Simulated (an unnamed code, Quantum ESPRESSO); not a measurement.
# Ga2S2, 1 layer: the dipole at a withheld member of a series

How the rows were computed: Quantum ESPRESSO 7.5, PBE, GBRV ultrasoft. Cell and atoms are relaxed without a field with a D3(BJ) correction and then held. Sawtooth field with dipole correction, 17 Å of vacuum in the starting cell, Fermi-Dirac smearing of 0.002 Ry; bands along a path at each field. The series steps the field along the normal.

| field along the normal | dipole (e Å) |
| --- | --- |
| 0 V/Å | 0.0000 |
| 0.05 V/Å | 0.0195 |
| 0.1 V/Å | 0.0390 |
| 0.3 V/Å | 0.1170 |
| 0.4 V/Å | 0.1561 |

To predict: What is the dipole at 0.2 V/Å?

**Fit.** The rows at 0.1 V/Å and 0.3 V/Å give a slope of (0.1170 − (0.0390))/(0.3 − (0.1)) = 0.39, so a straight line gives 0.0780 e Å. A parabola through these and the row at 0.05 V/Å gives 0.0780 e Å.

What the calculation gave: 0.0780 e Å. The line misses by 0.0000 and the parabola by 0.0000 e Å. Both misses are under 5 % of the step from the nearer row.

**Limits.** Ions are held; semilocal gaps are too small; in strong fields empty levels can belong to the vacuum; one stacking. Members without a usable value, or on the other side of zero field or charge, are not listed.

Wall times in the study that this comes from, which may hold more runs than are used here (PBE, GaS, 4 atoms), all on 4 MPI ranks of Arm Neoverse V1, shared host:

| program | run | k-mesh | cutoff | runs | wall time |
| --- | --- | --- | --- | --- | --- |
| Quantum ESPRESSO's pw.x | SCF | 12×12×1 | 40 Ry | 11 | 91 s to 2.1 min each |
| Quantum ESPRESSO's pp.x | post-processing | – | – | 11 | 1.1 s each |
| Quantum ESPRESSO's pw.x | bands at fixed density | – | 40 Ry | 11 | 35 to 37 s each |

Each time is that of one step. Some steps read the files of earlier runs, which need not all be listed here.
